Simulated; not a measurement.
# Tc of Au-Ag-Ag-Au stack of (111) layers from its phonons

Aim: the phonon-mediated transition temperature of Au-Ag-Ag-Au stack of (111) layers at ambient pressure, over a range of μ*. The cell shown first is a relaxed one, from steps not shown here.

Main program and level: unnamed code; DFT PBEsol, scalar-relativistic, plane waves, PAW; PAW set soft_1.

## Step 1: The cell after earlier relaxation steps

The cell holds 4 atoms: 2 Au and 2 Ag. Cell: a = 2.802 Å, b = 2.802 Å, c = 37.968 Å, α = 90.0°, β = 90.0°, γ = 120.0°. Vacuum lies along c.

## Step 2: Resistivity: q 3×3×1, k 9×9×1, scattering 18×18×1

The run that gives the couplings also evaluates McMillan's and Allen and Dynes's formulas and, where asked, the Eliashberg equations, over a range of μ*.

input.yaml reads:

```yaml
crystal:
  lattice:
    - [2.8016228175, -2.7965e-06, 0.0]
    - [-1.4008089869, 2.42627793, 0.0]
    - [0.0, 0.0, 37.9681770654]
  atoms:
    - { symbol: Au, position: [0.0, 0.0, 0.1431393384] }
    - { symbol: Ag, position: [0.3333333333, 0.6666666667, 0.2071352857] }
    - { symbol: Ag, position: [0.6666666667, 0.3333333333, 0.2691606916] }
    - { symbol: Au, position: [0.0, 0.0, 0.3331566389] }
  periodic: [true, true, false]
kpoints:
  mp_grid: { grid: [9, 9, 1] }
hamiltonian:
  xc: pbesol
  pseudopotentials: { kind: paw, paw: { folder: soft_1 }, xc_functional: pbe }
scf:
  occupations: { method: methfessel_paxton, width: 0.2 }
output:
  eigenvalues: true
phonons:
  method: dfpt
  qmesh: [3, 3, 1]
  temperatures: { t_max: 1000, t_step: 50 }
  qpath:
    path:
      - [0.0, 0.0, 0.0]
      - [0.5, 0.0, 0.0]
      - [0.33333333, 0.33333333, 0.0]
      - [0.0, 0.0, 0.0]
    npoints: 10
  electrical_resistivity:
    mesh: [18, 18, 1]
    temperatures: [20.0, 50.0, 77.0, 100.0, 150.0, 200.0, 300.0, 400.0, 600.0, 800.0]
  superconductivity: { mesh: [18, 18, 1] }
```

Command:

```sh
$ dft run input.yaml --threads 4 --pin off --max-ram 12288MiB --backend cpu --events-out ev --progress --plain --runs-dir out
```

Numbers of over 12 decimals in the logs are rounded to 6 here.

The program printed:

```text
Warning: crystal.symmetry: narrowed to the stabiliser of the run's FFT grids — unitary ops 12 → 6. A phonons.method: dfpt run fills in the rows of the dynamical matrix that it does not solve by its symmetry operations, which is exact only for operations that map its FFT grids onto themselves: filled in by any other, the frequencies could depend on the order in which like atoms are typed, or, by more than the grids' own error, on where the crystal sits among the grids' points. Excluded: 6 operations. The run can therefore solve more perturbations, solve them on more k-points, or both, and cost more. [rest of the remark cut]
Engine: dft, aarch64-unknown-linux-gnu
Pseudopotentials: kind: paw
Pseudopotential: Au, paw, valence charge 19, recommended cutoff 420 eV (normal), soft_1/Au.paw
Pseudopotential: Ag, paw, valence charge 19, recommended cutoff 420 eV (normal), soft_1/Ag.paw
Functional definition: PBEsol
  exchange = pbesol_x
  correlation = pbesol_c
Crystal: 4 atoms, lattice volume = 258.089 Å³
Basis set: ecut = 420 eV, 5119 PW (Γ), exchange–correlation on 40×40×512 points (8 copies of the dense FFT grid, shifted against one another)
Bands: 46, of which v1, the nominal top of the filled ones, is band 38 counted from 1 (37 counted from 0)
Symmetry: 12 space group operations
k-points: 12 of 81 (irreducible under 6 space group operations, time reversal used)
Non-local potential: Au, projectors of the file, l = 0: 3, l = 1: 2, l = 2: 2, l = 3: 1
Non-local potential: Ag, projectors of the file, l = 0: 3, l = 1: 2, l = 2: 2, l = 3: 1
PAW form: soft (Blöchl's): semilocal exchange-correlation on the pseudo side does not see the compensation charge
PAW frozen core: Au, regenerated for the run's functional, and the local potential with it (the file was generated under x = pbe(κ = 0.804, μ = 0.219515), c = pbe(β = 0.066725))
PAW frozen core: Ag, regenerated for the run's functional, and the local potential with it (the file was generated under x = pbe(κ = 0.804, μ = 0.219515), c = pbe(β = 0.066725))
PAW one-centre angular grid: Au, 590 points (default); XC on 64 Gauss nodes
PAW one-centre angular grid: Ag, 590 points (default); XC on 64 Gauss nodes
Initial density: superposition of atomic densities (neutral atoms: chi_scale 0, normalization atom)
Initial wavefunctions: pseudopotential atomic-orbital guess
Functional: x = pbesol(κ = 0.804, μ = 0.123457), c = pbesol(β = 0.046)
SCF iter   1: F=—  HF=-41063.016142 eV  |F-HF|=—  |Δ(HF+E_count)|=         —  Δρ=4.04e-2  dr2=4.74e0  ethr=3.10e-3  ⟨swp⟩=16.2  Hψ=4034  notcnv=0  defer=6
preconditioner: auto → LDOS  [insulator: Δε(μ)=0.166 eV  Ē_g=9.081 eV  σ=0.200 eV  W_gap=0.61  n_scr=26 (ndim 8)  ℏωp=15.3 eV  f_vac=0.711  D(μ)=1.22/eV (n_scr^D=10)  ε∞_Penn≈3.9  β→1.0]
SCF iter   2: F=—  HF=-41064.130501 eV  |F-HF|=—  |Δ(HF+E_count)|=    1.11e0  S|Δr|=    0.00e0  Δρ=5.64e-2  dr2=7.19e0  ethr=3.10e-3  ⟨swp⟩=3.8  Hψ=1568  notcnv=0  defer=24
SCF iter   3: F=—  HF=-41061.818260 eV  |F-HF|=—  |Δ(HF+E_count)|=    2.31e0  S|Δr|=    0.00e0  Δρ=1.21e-2  dr2=4.04e-1  ethr=3.10e-3  ⟨swp⟩=3.0  Hψ=1373  notcnv=0  defer=27
SCF iter   4: F=—  HF=-41061.726245 eV  |F-HF|=—  |Δ(HF+E_count)|=   9.20e-2  S|Δr|=    0.00e0  Δρ=2.42e-3  dr2=2.91e-2  ethr=5.32e-4  ⟨swp⟩=3.1  Hψ=1301  notcnv=0  defer=27
SCF iter   5: F=—  HF=-41061.720561 eV  |F-HF|=—  |Δ(HF+E_count)|=   5.68e-3  S|Δr|=    0.00e0  Δρ=5.08e-4  dr2=6.86e-4  ethr=3.83e-5  ⟨swp⟩=3.7  Hψ=1131  notcnv=0  defer=27
SCF iter   6: F=—  HF=-41061.720568 eV  |F-HF|=—  |Δ(HF+E_count)|=   7.10e-6  S|Δr|=    0.00e0  Δρ=2.12e-4  dr2=6.18e-5  ethr=9.02e-7  ⟨swp⟩=3.6  Hψ=1314  notcnv=0  defer=27
SCF iter   7: F=—  HF=-41061.720619 eV  |F-HF|=—  |Δ(HF+E_count)|=   5.13e-5  S|Δr|=    0.00e0  Δρ=4.32e-5  dr2=9.42e-6  ethr=8.13e-8  ⟨swp⟩=3.2  Hψ=1081  notcnv=0  defer=27
SCF iter   8: F=—  HF=-41061.720617 eV  |F-HF|=—  |Δ(HF+E_count)|=   1.97e-6  S|Δr|=    0.00e0  Δρ=2.14e-5  dr2=1.94e-6  ethr=1.24e-8  ⟨swp⟩=3.2  Hψ=1108  notcnv=0  defer=27
SCF iter   9: F=—  HF=-41061.720827 eV  |F-HF|=—  |Δ(HF+E_count)|=   2.10e-4  S|Δr|=    0.00e0  Δρ=6.32e-6  dr2=6.98e-8  ethr=2.55e-9  ⟨swp⟩=3.3  Hψ=1044  notcnv=0  defer=27
SCF iter  10: F=—  HF=-41061.720827 eV  |F-HF|=—  |Δ(HF+E_count)|=   2.13e-7  S|Δr|=    0.00e0  Δρ=1.57e-6  dr2=5.69e-9  ethr=9.19e-11  ⟨swp⟩=3.8  Hψ=1321  notcnv=0  defer=27
[...]
SCF 1 converged in 13 iterations: F = -41061.720827 eV  dr2 = 2.35e-12
  greatest PAW one-centre occupation: 1.001 electrons in one spin orbital (limit 2), on the Ag atom at site 2 (counted from 0), in its partial waves of l = 0
phonons: the bands overlap, so this run is a metal and interpolates without the dipole-dipole term. If the crystal is really an insulator or semiconductor, its LO-TO splitting is missing
NSCF: frozen V_eff on 12 k-points
WARN: eigensolver did not converge (k=7): 1 band(s) unlocked after 2 eigensolves, warm-restarted (20 sweeps on the last) at ethr=3.90e-12 eV (storage-precision floor; scheduled 1.00e-12 eV) (lowest unlocked band 45, counted from 0; max residual 4.54e-5 eV among the unlocked bands, 4.54e-5 eV over every band; other slots of this pass that fall short are told together in one closing line; warning suppressed until the next SCF loop or pass starts)
WARN: eigensolver did not converge in 3 slots of this pass, the one above among them; of largest residual over every band (k=8): 1 band(s) unlocked (lowest unlocked band 45, counted from 0; max residual 3.75e-4 eV among the unlocked bands, 3.75e-4 eV over every band); of lowest unlocked band (k=7): band 45
NSCF: frozen V_eff on 41 k-points
DFPT response loops at q = (0, 0, 0) (fractional): preconditioner auto → none (partly filled bands, converged f_vac=0.712); β = 0.50; Broyden in place of MSR1
NSCF: frozen V_eff on 162 k-points
DFPT response loops at q = (0, 0.333333, 0) (fractional): mixed as the last ones told, above
NSCF: frozen V_eff on 162 k-points
DFPT response loops at q = (0.333333, 0.333333, 0) (fractional): mixed as the last ones told, above
k-points: 12 of 81
[...]
SCF iter   4: F=—  HF=-41061.726245 eV  |F-HF|=—  |Δ(HF+E_count)|=   9.20e-2  S|Δr|=    0.00e0  Δρ=2.42e-3  dr2=2.91e-2  ethr=5.32e-4  ⟨swp⟩=3.1  Hψ=1301  notcnv=0  defer=27
SCF iter   5: F=—  HF=-41061.720561 eV  |F-HF|=—  |Δ(HF+E_count)|=   5.68e-3  S|Δr|=    0.00e0  Δρ=5.08e-4  dr2=6.86e-4  ethr=3.83e-5  ⟨swp⟩=3.7  Hψ=1131  notcnv=0  defer=27
SCF iter   6: F=—  HF=-41061.720568 eV  |F-HF|=—  |Δ(HF+E_count)|=   7.10e-6  S|Δr|=    0.00e0  Δρ=2.12e-4  dr2=6.18e-5  ethr=9.02e-7  ⟨swp⟩=3.6  Hψ=1314  notcnv=0  defer=27
[...]
50.00     6.0914e-1              no     6.0914e-1     6.0914e-1      0.0000e0       7.1519e-1         8.0943e-1
     77.00      1.2938e0              no      1.2938e0      1.2938e0      0.0000e0        1.4264e0          1.6991e0
    100.00      1.8736e0              no      1.8736e0      1.8736e0      0.0000e0        2.0270e0          2.4554e0
    150.00      3.0826e0              no      3.0826e0      3.0826e0      0.0000e0        3.2939e0          4.0341e0
    200.00      4.2518e0              no      4.2518e0      4.2518e0      0.0000e0        4.5383e0          5.5599e0
    300.00      6.5689e0              no      6.5689e0      6.5689e0      0.0000e0        7.0580e0          8.5752e0
    400.00      8.8899e0              no      8.8899e0      8.8899e0      0.0000e0        9.6253e0          1.1584e1
    600.00      1.3500e1              no      1.3500e1      1.3500e1      0.0000e0        1.4735e1          1.7550e1
    800.00      1.8017e1             yes      1.8017e1      1.8017e1      0.0000e0        1.9719e1          2.3395e1
  sheet resistance at 20 K: 0.1258 Ω
  mean free path at 20 K (of a tensor half of its trace): 7488 nm by what each carries, 5500 by the Fermi surface alone
  Hall coefficient in a weak field at 20 K (along the normal): -2.485e-10 m³/C (as a tensor it moves by 24.0 % between the two finest meshes); by each state's relaxation time: -1.519e-10 m³/C; by a constant relaxation time: -3.610e-10 m³/C
  sheet resistance at 50 K: 1.604 Ω
  mean free path at 50 K (of a tensor half of its trace): 487 nm by what each carries, 431 by the Fermi surface alone
  Hall coefficient in a weak field at 50 K (along the normal): -2.963e-10 m³/C (as a tensor it moves by 12.1 % between the two finest meshes); by each state's relaxation time: -2.114e-10 m³/C; by a constant relaxation time: -3.618e-10 m³/C
  sheet resistance at 77 K: 3.408 Ω
  mean free path at 77 K (of a tensor half of its trace): 219 nm by what each carries, 203 by the Fermi surface alone
  Hall coefficient in a weak field at 77 K (along the normal): -2.895e-10 m³/C (as a tensor it moves by 9.8 % between the two finest meshes); by each state's relaxation time: -2.220e-10 m³/C; by a constant relaxation time: -3.633e-10 m³/C
  sheet resistance at 100 K: 4.935 Ω
  mean free path at 100 K (of a tensor half of its trace): 149 nm by what each carries, 140 by the Fermi surface alone
  Hall coefficient in a weak field at 100 K (along the normal): -2.864e-10 m³/C (as a tensor it moves by 9.3 % between the two finest meshes); by each state's relaxation time: -2.268e-10 m³/C; by a constant relaxation time: -3.639e-10 m³/C
  sheet resistance at 150 K: 8.119 Ω
  mean free path at 150 K (of a tensor half of its trace): 89.6 nm by what each carries, 85.2 by the Fermi surface alone
  Hall coefficient in a weak field at 150 K (along the normal): -2.842e-10 m³/C (as a tensor it moves by 9.1 % between the two finest meshes); by each state's relaxation time: -2.313e-10 m³/C; by a constant relaxation time: -3.641e-10 m³/C
  sheet resistance at 200 K: 11.20 Ω
  mean free path at 200 K (of a tensor half of its trace): 64.8 nm by what each carries, 61.8 by the Fermi surface alone
  Hall coefficient in a weak field at 200 K (along the normal): -2.839e-10 m³/C (as a tensor it moves by 9.1 % between the two finest meshes); by each state's relaxation time: -2.331e-10 m³/C; by a constant relaxation time: -3.637e-10 m³/C
  sheet resistance at 300 K: 17.30 Ω
  mean free path at 300 K (of a tensor half of its trace): 41.9 nm by what each carries, 40.0 by the Fermi surface alone
  Hall coefficient in a weak field at 300 K (along the normal): -2.847e-10 m³/C (as a tensor it moves by 9.4 % between the two finest meshes); by each state's relaxation time: -2.350e-10 m³/C; by a constant relaxation time: -3.626e-10 m³/C
  sheet resistance at 400 K: 23.41 Ω
  mean free path at 400 K (of a tensor half of its trace): 31.0 nm by what each carries, 29.5 by the Fermi surface alone
  Hall coefficient in a weak field at 400 K (along the normal): -2.856e-10 m³/C (as a tensor it moves by 9.6 % between the two finest meshes); by each state's relaxation time: -2.362e-10 m³/C; by a constant relaxation time: -3.613e-10 m³/C
  sheet resistance at 600 K: 35.56 Ω
  mean free path at 600 K (of a tensor half of its trace): 20.5 nm by what each carries, 19.5 by the Fermi surface alone
  Hall coefficient in a weak field at 600 K (along the normal): -2.857e-10 m³/C (as a tensor it moves by 9.6 % between the two finest meshes); by each state's relaxation time: -2.361e-10 m³/C; by a constant relaxation time: -3.585e-10 m³/C
  sheet resistance at 800 K: 47.45 Ω
  mean free path at 800 K (of a tensor half of its trace): 15.4 nm by what each carries, 14.6 by the Fermi surface alone
  Hall coefficient in a weak field at 800 K (along the normal): -2.843e-10 m³/C (as a tensor it moves by 9.4 % between the two finest meshes); by each state's relaxation time: -2.343e-10 m³/C; by a constant relaxation time: -3.559e-10 m³/C
  the resistivity times a path that all electrons share, by the Fermi surface of the deck's mesh alone (half of the trace): 2.626e-15 Ω·m²
  not converged in the mesh (λ; λ_tr; the resistivity at 20 K by 6.24 %; the resistivity at 50 K by 5.95 %; the resistivity at 77 K by 5.24 %; the resistivity at 100 K by 4.85 %; the resistivity at 150 K by 4.27 %; the resistivity at 200 K by 3.97 %; the resistivity at 300 K by 3.95 %; the resistivity at 400 K by 3.96 %; the resistivity at 600 K by 3.04 %): between neighbouring meshes, the two finest first, λ moves b [...]
  vibrations of 9 cells: unjudged by the run; compare a larger repeat
  the changes of the potential over all sites missed a rigid shift's by 0.35 % (the site terms' by 0.04 %)
--- Superconductivity: potentials and phonons of a 3×3×1 supercell ---
           mesh         λ    ħω_log (meV)  μ* declared at (meV)
        18×18×1    0.1815           8.201               10.751
          9×9×1    0.1621           8.308               10.817
  λ by the species' shares of the modes' patterns: Au 0.1217, Ag 0.0598
  with the Fermi level up to 24.4 meV (the hardest mode) off, states and modes as they are: density of states 0.5652 to 0.5811 /eV of one spin and cell, λ 0.1770 to 0.1837
  transition temperature on the deck's mesh (K), isotropic and anisotropic, restricted to the Fermi surface (FSR) and over the full bandwidth (FBW), and the last with the density of states resolved in a narrower window:
        μ*   McMillan   Allen–Dynes      iso. FSR      iso. FBW    aniso. FSR    aniso. FBW  narrow window
      0.08      0.000         0.000    none_found    none_found    none_found    none_found     none_found
      0.10      0.000         0.000    none_found    none_found    none_found    none_found     none_found
      0.12      0.000         0.000    none_found    none_found    none_found    none_found     none_found
      0.13      0.000         0.000    none_found    none_found    none_found    none_found     none_found
      0.14      0.000         0.000    none_found    none_found    none_found    none_found     none_found
      0.16      0.000         0.000    none_found    none_found    none_found    none_found     none_found
      0.20          -             -    none_found    none_found    none_found    none_found     none_found
  none_found: no transition down to 0.1 K
  isotope coefficients −∂ln Tc/∂ln M under μ* = 0.13, the force constants as they are, of the isotropic transitions restricted to the Fermi surface and over the full bandwidth: Au - and -, Ag - and -
  not converged in the mesh (λ): between neighbouring meshes, the two finest first, λ moves by 10.71 % and the anisotropic transition temperature over the full bandwidth at μ* = 0.13 by nothing (neither mesh has one); converged means that the two finest part by at most 2.00 % and 5.00 %
  vibrations of 9 cells: unjudged by the run; compare a larger repeat
  the changes of the potential over all sites missed a rigid shift's by 0.35 % (the site terms' by 0.04 %)
[key lines of the parts left out:]
SCF converged after 13 iterations
Free energy (F): -41061.720827 eV
Fermi energy:    -5.257036 eV
```

The job ended after 10 min (4 threads of Arm Neoverse V2, shared host; peak memory 3.6 GiB; 40 min of CPU time).

This step gave:

```
metallic on mesh                                                               : yes
gap on the k-mesh                                                              : 0 eV
zero point energy                                                              : 0.07873 eV/cell
share of imaginary modes in the plain interpolation between solved wavevectors : 0
highest frequency, solved or plainly interpolated                              : 196.6 cm⁻¹
cell height                                                                    : 37.97 Å
sheet resistance 300K                                                          : 17.3 Ω/square, mean in the plane
resistivity at 300 K                                                           : 6.569 μΩ cm, mean of the axes, of the whole cell with its vacuum
coupling constant λ                                                            : 0.1815
density of states at the Fermi level                                           : 0.5771 states/eV a spin and cell
log mean phonon energy ħω_log                                                  : 8.201 meV
transport coupling constant λ_tr                                               : 0.1276, 0.1276, 0 (xx, yy, zz)
Drude plasma energy                                                            : 4.679, 4.679, 0 eV (xx, yy, zz), of the whole cell with its vacuum
second-moment phonon energy ħω₂                                                : 10.75 meV
```

An empty cell: under 1 mK by a formula, or no transition down to the floor of the Eliashberg search. Transition temperatures:

```
  μ*  McMillan Tc (K)  Allen–Dynes Tc (K)
0.08                -                   -
 0.1                -                   -
0.12                -                   -
0.13                -                   -
0.14                -                   -
0.16                -                   -
 0.2                -                   -
```

[end of part 1 of 2]

[Logs are printed without paths, hosts, clocks, repeated set-up lines and the standing remarks that a program may print on its own settings, such as how far it seeks lower states.]

[Hosts, paths, dates, database ids (printed as entryN), source tags and the programs' standing remarks are cut or masked in the printed files.]
